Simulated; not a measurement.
# Random alloy of the zinc-blende GaAs-AlAs line, x = 0.5 (64 atoms): geometry optimisation, part 2 of 3

How does random alloy of the zinc-blende GaAs-AlAs line, x = 0.5 (64 atoms) relax, and what do bonds, charges and levels look like afterwards?

Kohn-Sham DFT, PBE, PAW (set soft_2), plane waves.

The cell: 16 Al, 32 As and 16 Ga. The host structure and its lattice constant were typed by rule, without a check against the phase diagram. Only the Γ point is sampled in the main run, in a cell whose shortest periodic width is 11 Å.

So far. Step 3 (Cell and atoms relaxed): The relaxation changed the energy by -4.98 meV/atom, and atoms moved by 0.031 Å r.m.s., 0.062 Å at most.

## 5. Single point at the relaxed geometry

One more single point at the end of the walk gives the fuller output and checks the residual forces.

File input.yaml:

```yaml
crystal:
  lattice:
    - [11.48486, 0.00027, 0.00032]
    - [0.00027, 11.48485, 0.00027]
    - [0.00032, 0.00027, 11.48562]
  atoms:
    - { symbol: Al, position: [0.99989, 2.0e-05, 0.99983] }
    - { symbol: As, position: [0.12468, 0.12474, 0.12464] }
    - { symbol: Ga, position: [0.00019, 0.2502, 0.25018] }
    - { symbol: As, position: [0.1255, 0.37549, 0.37466] }
    [... 54 atom lines left out ...]
    - { symbol: Al, position: [0.50029, 0.74991, 0.75033] }
    - { symbol: As, position: [0.62552, 0.87477, 0.8746] }
    - { symbol: Ga, position: [0.74999, 0.50044, 0.75026] }
    - { symbol: As, position: [0.87519, 0.62604, 0.87508] }
    - { symbol: Al, position: [0.7499, 0.75051, 0.50043] }
    - { symbol: As, position: [0.87504, 0.87505, 0.62513] }
kpoints:
  mp_grid: { grid: [1, 1, 1] }
hamiltonian:
  xc: pbe
scf:
  occupations: { method: fermi_dirac, width: 0.025 }
output:
  forces: true
  stress: true
  populations: true
  dos:
    method: { smearing: { sigma: 0.08 } }
    de: 0.05
    projected: { site_lists: { Al: [Al], As: [As], Ga: [Ga] } }
  eigenvalues: true
  write_density: true
  write_potential: true
  volumetric_format: npy
```

Command:

```
> dft run input.yaml --threads 4 --pin off --max-ram 8192MiB --backend cpu --events-out ev --progress --plain --runs-dir out
```

Numbers of over 12 decimals in the logs are rounded to 6 here.

Log:

```text
[...]
Crystal: 64 atoms, lattice volume = 1514.975 Å³
Basis set: ecut = 420 eV, 29423 PW (Γ), exchange–correlation on 160×160×160 points (8 copies of the dense FFT grid, shifted against one another)
Bands: 442, of which v1, the nominal top of the filled ones, is band 368 counted from 1 (367 counted from 0)
Symmetry: 1 space group operations
[...]
k-points: 1
[...]
SCF iter   1: F=—  HF=-224546.480428 eV  |F-HF|=—  |Δ(HF+E_count)|=         —  Δρ=1.33e-3  dr2=2.09e-2  ethr=1.77e-3  ⟨swp⟩=6.0  Hψ=1637  notcnv=0  defer=17
[...]
SCF iter   8: F=-224546.461574 eV  HF=-224546.461574 eV  |F-HF|=3.14e-8  |Δ(HF+E_count)|=   3.45e-7  Δρ=1.21e-6  dr2=3.27e-8  ethr=1.36e-11  ⟨swp⟩=19.0  Hψ=4187  notcnv=0
SCF 1 converged in 8 iterations: F = -224546.461574 eV  dr2 = 3.27e-8
[...]
SCF converged after 8 iterations
Free energy (F): -224546.461574 eV
[...]
Internal energy: -224546.461574 eV  (E = F + TS)
E sigma→0 (E₀):  -224546.461574 eV
Entropy (-TS):   -0.000000 eV (-0.000 meV/atom)
Fermi energy:    7.222599 eV
[...]
--- Forces (eV/Å), atoms counted from 1 ---
  atom   1  Al    -0.00025749    -0.00556698    -0.00104020
  atom   2  As     0.00064891    -0.00087393     0.00160231
  atom   3  Ga    -0.00409401     0.00174376     0.00094018
  atom   4  As     0.00011901     0.00048276     0.00100225
  atom   5  Ga     0.00200385     0.00316035    -0.00199308
  atom   6  As    -0.00103617     0.00008256     0.00056548
  atom   7  Ga     0.00608603    -0.00348376    -0.00007875
  atom   8  As    -0.00109364     0.00164213     0.00149560
  atom   9  Al    -0.00184081    -0.00174586    -0.00436480
  atom  10  As     0.00225826    -0.00035546    -0.00002682
  atom  11  Ga    -0.00037611     0.00002599    -0.00282164
  atom  12  As     0.00080036     0.00086904    -0.00087775
  atom  13  Ga     0.00294660    -0.00024470    -0.00192867
  atom  14  As    -0.00020824    -0.00137082    -0.00231388
[...]
atom  63  Al    -0.00288493     0.00508747    -0.00368429
  atom  64  As     0.00094105     0.00078739    -0.00059283
  max |Σ_I F_I| component: 1.74e-6 eV/Å
--- Stress (GPa, compression-positive) ---
       -0.034288      -0.001822      -0.003315
       -0.001822      -0.032496      -0.000009
       -0.003315      -0.000009      -0.034202
  P = ⅓ Tr σ = -0.0337 GPa (-0.337 kbar)
--- Band table (eV) ---
[...]
--- Löwdin populations: 64 sites ---
  site symbol       q [e]
     0     Al      2.5911
     1     As     15.1222
     2     Ga     12.9106
[...]
63     As     15.3683
  spilling = 0.001963 (of n_electrons = 736.000000)
```

Wall time 96 s (4 threads of Intel Xeon at 2.50GHz (Skylake/Cascade Lake), shared host); peak memory 2.1 GiB.

Numbers from this run:

```yaml
free_energy: -224546.4616 eV
free_energy_per_atom: -3508.5385 eV/atom
scf_cycles: 8
pressure: -0.03366 GPa
r_m_s_force_component: 0.00223 eV/Å
longest_force: 0.01001 eV/Å
fermi_energy: 7.223 eV
spacing_of_highest_filled_and_lowest_empty_level: 0.8635 eV
spilling_of_the_projection: 0.001963
```

Löwdin charges by element (they lack the spilled electrons, 0.023 e an atom on average):

| element | coordination | atoms | mean charge (e) | spread | least | most |
| --- | --- | --- | --- | --- | --- | --- |
| Al | all | 16 | 0.409 | 0.0011 | 0.407 | 0.411 |
| As | all | 32 | -0.204 | 0.0852 | -0.368 | -0.038 |
| Ga | all | 16 | 0.0892 | 0.0015 | 0.0862 | 0.0924 |

Charge against the make-up of the first shell:

| Al neighbours of As | atoms | mean charge (e) |
| --- | --- | --- |
| 0 | 2 | -0.038 |
| 1 | 10 | -0.121 |
| 2 | 7 | -0.204 |
| 3 | 12 | -0.287 |
| 4 | 1 | -0.368 |

States in the cell by windows of 1 eV, zero at the Fermi level; the larger projections on atomic orbitals stand beside the total:

| from (eV) | to (eV) | total | As p | Al p | Ga p | Ga s | Al s | As s |
| --- | --- | --- | --- | --- | --- | --- | --- | --- |
| -10 | -7 | 0.0 | 0.0 | 0.0 | 0.0 | 0.0 | 0.0 | 0.0 |
| -7 | -6 | 21.8 | 9.9 | 0.7 | 0.7 | 8.0 | 1.9 | 0.4 |
| -6 | -5 | 28.0 | 13.5 | 1.2 | 1.1 | 3.9 | 6.1 | 2.1 |
| -5 | -4 | 7.4 | 3.7 | 0.1 | 0.1 | 1.1 | 1.1 | 1.2 |
| -4 | -3 | 52.8 | 31.2 | 8.6 | 8.8 | 0.9 | 1.8 | 1.0 |
| -3 | -2 | 13.0 | 8.5 | 2.2 | 2.2 | 0.0 | 0.0 | 0.0 |
| -2 | -1 | 63.0 | 46.1 | 7.6 | 8.7 | 0.0 | 0.0 | 0.0 |
| -1 | 0 | 6.0 | 5.2 | 0.2 | 0.4 | 0.0 | 0.0 | 0.0 |
| 0 | 1 | 10.2 | 0.9 | 1.5 | 1.1 | 2.4 | 1.3 | 2.5 |
| 1 | 2 | 23.5 | 4.3 | 4.9 | 4.4 | 3.1 | 2.5 | 1.9 |
| 2 | 3 | 30.4 | 6.5 | 5.9 | 5.2 | 2.7 | 3.4 | 3.3 |
| 3 | 4 | 19.0 | 4.4 | 5.3 | 4.1 | 0.2 | 1.1 | 0.8 |

Between -26 and -10 eV lie 224 more states.

The stored curve holds about 416 of the 736 electrons; the rest, give or take the few that broadening carries across the Fermi level, lie in deeper levels below its range.

The levels nearest the highest filled one (over half full), pooled over k-points and spins:

| level less the highest filled one (eV) | occupation |
| --- | --- |
| -0.916 | 2 |
| -0.913 | 2 |
| -0.909 | 2 |
| -0.0037 | 2 |
| -0.0015 | 2 |
| 0 | 2 |
| 0.864 | 0 |
| 1.23 | 0 |
| 1.34 | 0 |
| 1.35 | 0 |
| 1.44 | 0 |
| 1.50 | 0 |

Electrostatic potential energy in the ac plane at fractional y = 0.000, with atoms of Al and Ga within 0.2 Å of it. With pseudopotentials it is smooth inside the atoms' cores, unlike the true potential.

Ten even steps from '_' (-16 eV) to '@' (11 eV), each cell a mean:
```
==::--##@@@@@@@@@@@@@@@@%%**..______--##@@@@@@@@@@@@@@@@%%**::--
--==**%%@@@@@@@@@@@@@@@@@@%%++--::==##%%@@@@@@@@@@@@@@@@@@##++--
%%%%%%@@@@@@@@@@@@@@@@@@@@@@%%%%%%%%@@@@@@@@@@@@@@@@@@@@@@@@%%%%
@@@@@@@@@@%%%%****##%%@@@@@@@@@@@@@@@@@@@@%%##****##%%%%@@@@@@@@
@@@@@@@@@@##--..__..++%%@@@@@@@@@@@@@@@@%%##--::::::++%%@@@@@@@@
@@@@@@@@%%++________::##@@@@@@@@@@@@@@@@%%++::==**--::##@@@@@@@@
@@@@@@@@%%**..______--##@@@@@@@@@@@@@@@@%%**::--==::--##@@@@@@@@
@@@@@@@@@@%%++--::==##%%@@@@@@@@@@@@@@@@@@%%++----==**%%@@@@@@@@
@@@@@@@@@@@@%%%%%%%%@@@@@@@@@@@@@@@@@@@@@@@@%%%%%%%%%%@@@@@@@@@@
**##%%%%@@@@@@@@@@@@@@@@@@%%%%##**##%%@@@@@@@@@@@@@@@@@@@@%%##**
::::++%%@@@@@@@@@@@@@@@@@@##--____..++%%@@@@@@@@@@@@@@@@%%##--::
**----##@@@@@@@@@@@@@@@@%%++________::##@@@@@@@@@@@@@@@@%%++::==
==::--##@@@@@@@@@@@@@@@@%%**..______--##@@@@@@@@@@@@@@@@%%**::--
--==**%%@@@@@@@@@@@@@@@@@@%%++--::==##%%@@@@@@@@@@@@@@@@@@##++--
%%%%%%@@@@@@@@@@@@@@@@@@@@@@%%%%%%%%@@@@@@@@@@@@@@@@@@@@@@@@%%%%
@@@@@@@@@@%%%%****##%%@@@@@@@@@@@@@@@@@@@@%%##****##%%%%@@@@@@@@
@@@@@@@@@@##--..__..++%%@@@@@@@@@@@@@@@@%%##--::::::++%%@@@@@@@@
@@@@@@@@%%++________::##@@@@@@@@@@@@@@@@%%++::==**--::##@@@@@@@@
@@@@@@@@%%**..______--##@@@@@@@@@@@@@@@@%%**::--==::--##@@@@@@@@
@@@@@@@@@@%%++--::==##%%@@@@@@@@@@@@@@@@@@%%++----==##%%@@@@@@@@
@@@@@@@@@@@@%%%%%%%%@@@@@@@@@@@@@@@@@@@@@@@@%%%%%%%%%%@@@@@@@@@@
**##%%%%@@@@@@@@@@@@@@@@@@%%%%##**##%%@@@@@@@@@@@@@@@@@@@@%%##**
::::++%%@@@@@@@@@@@@@@@@@@##--____..++%%@@@@@@@@@@@@@@@@%%##--::
**----##@@@@@@@@@@@@@@@@%%++________::##@@@@@@@@@@@@@@@@%%++::==
```
Columns run along a (11.5 Å; values clipped at the 3rd and 97th percentile), rows up along c (11.5 Å). Atoms in or near the plane, at fractional coordinates: Al at (0.00, 0.00), Ga at (0.25, 0.25), Al at (0.00, 0.50), Ga at (0.25, 0.75), Ga at (0.50, 0.00), Al at (0.75, 0.25), Ga at (0.50, 0.50), Al at (0.75, 0.75).

Valence density in the ac plane at fractional y = 0.000, with atoms of Al and Ga within 0.2 Å of it. It is the smooth field of the valence electrons, not physical close to the nuclei.

Ten steps, logarithmic in the rise over the least value, from '0' (0 e/Å³) to '9' (32 e/Å³), each cell a mean:
```
00000000000001378521000000000000
00000000000001122110000000000000
00000000000000000000000000000000
00000011110000000000000000000000
00000124431000000000000000000000
00000148962100000000000000000000
00000137852000000000000000000000
00000112211000000000000000000000
00000000000000000000000000000000
00000000000000111100000000000000
00000000000001245310000000000000
00000000000001489621000000000000
00000000000001378521000000000000
00000000000001122110000000000000
00000000000000000000000000000000
00000011110000000000000000000000
00000124431000000000000000000000
00000148962100000000000000000000
00000137852000000000000000000000
00000112211000000000000000000000
00000000000000000000000000000000
00000000000000111100000000000000
00000000000001245310000000000000
00000000000001489621000000000000
```
Columns run along a (11.5 Å), rows up along c (11.5 Å). Atoms in or near the plane, at fractional coordinates: Al at (0.00, 0.00), Ga at (0.25, 0.25), Al at (0.00, 0.50), Ga at (0.25, 0.75), Ga at (0.50, 0.00), Al at (0.75, 0.25), Ga at (0.50, 0.50), Al at (0.75, 0.75).

Mean Löwdin charges: Al +0.41, As -0.20, Ga +0.09 e. Charges this small depend on the projection, at times even in sign. The charge on As changes by -0.083 e for each Al neighbour that takes the place of another kind, on average.

A closer look about Ga11, picked at random: 8 atoms, nearest first, numbered in the order of the input, with positions taken from that point.

| atom | x | y | z | distance (Å) | bonds | Löwdin charge (e) |
| --- | --- | --- | --- | --- | --- | --- |
| Ga11 | 0.00 | 0.00 | 0.00 | 0.00 | 4 | 0.09 |
| As12 | 1.44 | 1.44 | 1.44 | 2.49 | 4 | -0.04 |
| As10 | 1.43 | -1.44 | -1.44 | 2.49 | 4 | -0.12 |
| As48 | -1.44 | 1.44 | -1.44 | 2.49 | 4 | -0.04 |
| As46 | -1.44 | -1.44 | 1.44 | 2.49 | 4 | -0.29 |
| Al39 | -2.87 | 0.00 | 2.87 | 4.06 | 4 | 0.41 |
| Al1 | 0.00 | -2.87 | 2.87 | 4.06 | 4 | 0.41 |
| Al9 | 0.00 | -2.87 | -2.87 | 4.06 | 4 | 0.41 |

The column of bonds counts only the pairs As-Al within 2.88 Å, As-Ga within 2.88 Å; other neighbours, such as metal atoms beside each other in a compound, aren't counted, and periodic images can show an atom twice.

## 6. K-mesh 2×2×2

A denser mesh tests the sampling of the Brillouin zone.

Edit input.yaml of step 5 so:

```diff
@@ -8,3 +8,3 @@
 kpoints:
-  mp_grid: { grid: [1, 1, 1] }
+  mp_grid: { grid: [2, 2, 2] }
 hamiltonian:
@@ -22,4 +22 @@
   eigenvalues: true
-  write_density: true
-  write_potential: true
-  volumetric_format: npy
```

Log:

```text
[...]
Crystal: 64 atoms, lattice volume = 1514.975 Å³
Basis set: ecut = 420 eV, 29423 PW (Γ), exchange–correlation on 160×160×160 points (8 copies of the dense FFT grid, shifted against one another)
Bands: 442, of which v1, the nominal top of the filled ones, is band 368 counted from 1 (367 counted from 0)
Symmetry: 1 space group operations
[...]
k-points: 8
[...]
SCF iter   1: F=—  HF=-224551.354718 eV  |F-HF|=—  |Δ(HF+E_count)|=         —  Δρ=1.67e-3  dr2=8.30e-2  ethr=1.77e-3  ⟨swp⟩=5.6  Hψ=12807  notcnv=0  defer=176
[...]
SCF iter   8: F=—  HF=-224551.318967 eV  |F-HF|=—  |Δ(HF+E_count)|=   2.58e-6  Δρ=1.79e-6  dr2=9.06e-8  ethr=1.36e-11  ⟨swp⟩=11.9  Hψ=20423  notcnv=0
SCF iter   9: F=-224551.318967 eV  HF=-224551.318967 eV  |F-HF|=1.23e-8  |Δ(HF+E_count)|=   1.52e-8  Δρ=6.99e-7  dr2=5.03e-9  ethr=1.23e-11  ⟨swp⟩=4.1  Hψ=11192  notcnv=0
SCF 1 converged in 9 iterations: F = -224551.318967 eV  dr2 = 5.03e-9
[...]
SCF converged after 9 iterations
Free energy (F): -224551.318967 eV
[...]
Internal energy: -224551.318967 eV  (E = F + TS)
E sigma→0 (E₀):  -224551.318967 eV
Fermi energy:    7.183611 eV
[...]
Σ components = -224551.318967   (vs F -224551.318967, Δ=0.00e0)
--- Forces (eV/Å), atoms counted from 1 ---
  atom   1  Al     0.00190507    -0.00214289     0.00233417
  atom   2  As     0.00645133    -0.00252813     0.00164352
  atom   3  Ga    -0.00320653     0.00283803     0.00080118
  atom   4  As     0.00424429     0.00948431    -0.00038434
[...]
atom  64  As    -0.00196408     0.00964355     0.00265910
  max |Σ_I F_I| component: 2.62e-6 eV/Å
--- Stress (GPa, compression-positive) ---
       -0.204356      -0.001636      -0.002403
       -0.001636      -0.203398      -0.001342
       -0.002403      -0.001342      -0.203038
  P = ⅓ Tr σ = -0.2036 GPa (-2.036 kbar)
--- Band table (eV; the first three rows and the last of 8) ---
[...]
--- Löwdin populations: 64 sites ---
  site symbol       q [e]
     0     Al      2.6191
     1     As     15.0987
     2     Ga     12.9316
[...]
63     As     15.3414
  spilling = 0.001986 (of n_electrons = 736.000000)
```

It took 11 min on 4 threads; peak memory 6 GiB; 26 min of CPU time.

The program notes that it cut back its work space to fit the memory limit.

Geometry and reference: those of the single point at the relaxed geometry.

Forces differ from those of the single point at the relaxed geometry by 3.5 meV/Å r.m.s.; the energy by -76 meV/atom, the pressure by -0.17 GPa and the gap by +0.013 eV. It took 11 min and 9 cycles; the reference's time can't be set against it, since the two runs asked for unlike analyses.

(Continued in part 3 of 3.)

[Logs are printed without paths, hosts, clocks, repeated set-up lines and the standing remarks that a program may print on its own settings, such as how far it seeks lower states.]

[Hosts, paths, dates, database ids (printed as entryN), source tags and the programs' standing remarks are cut or masked in the printed files.]
